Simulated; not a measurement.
Entries from a set of simulations; values are calculated unless marked as measured.

**Stack of 1T-CoClBr under alpha-Ga2S3 ferroelectric layer, shifted by a third of the diagonal in a perpendicular field**

The cell holds 8 atoms: 1 Br, 1 Co, 1 Cl, 3 S and 2 Ga. Its edges and angles: a = 3.600 Å, b = 3.600 Å, c = 30.334 Å, α = 90.0°, β = 90.0°, γ = 120.0°. Regions: layer 1: 1T-CoClBr, 3 atoms (1 Br, 1 Co and 1 Cl); layer 2: alpha-Ga2S3 ferroelectric layer, 5 atoms (3 S and 2 Ga). Vacuum lies along c.

```yaml
method: plane-wave DFT, PBE-D3(BJ), built-in PAW (and 2 further levels or steps)
program: unnamed code
settings_of_one_run: cutoff 420 eV, 18×18×1 k-mesh, smearing width 0.05 eV, collinear spin, 2 layers, PAW set soft 2, starting moments 0.19 2.46 0.16 0 0 0 0 0 μB
cost: 11 runs, 28 min in all on 4 threads of Arm Neoverse V2, shared host (the runs of this entry)
notes: The run is spin-polarised, with a total moment of 2.98 μB a cell (absolute 3.02). The program’s warnings: dispersion switch in reach and xc potential rough in thin density. Semilocal functionals give gaps that are too small, and excitons are not included. Spin-orbit coupling is left out.
gap_without_field: 0.158 eV
ionisation_energy_upper_face: 6.79 eV
electron_affinity_upper_face: 6.64 eV
step_between_the_vacuum_levels: 1.04 eV
equivalent_conductor_thickness_atoms_held: 13.9 Å
equivalent_conductor_thickness_atoms_relaxed: 14.0 Å
```

The induced dipole equals that of a perfect conductor 13.90 Å thick, while the outer atoms lie 12.33 Å apart; an out-of-plane ε follows only once a thickness t is chosen, by 1 − 1/ε = 13.90 Å / t. The two faces differ: the vacuum level above lies 1.04 eV higher than the one below.

[Logs are printed without paths, hosts, clocks, repeated set-up lines and the standing remarks that a program may print on its own settings, such as how far it seeks lower states.]

[Hosts, paths, dates, database ids (printed as entryN), source tags and the programs' standing remarks are cut or masked in the printed files.]

[Maps of the electrostatic potential energy from the program leave out the sawtooth potential of an applied field or a dipole correction, so their vacuum need not be flat; planar profiles and work functions include it.]
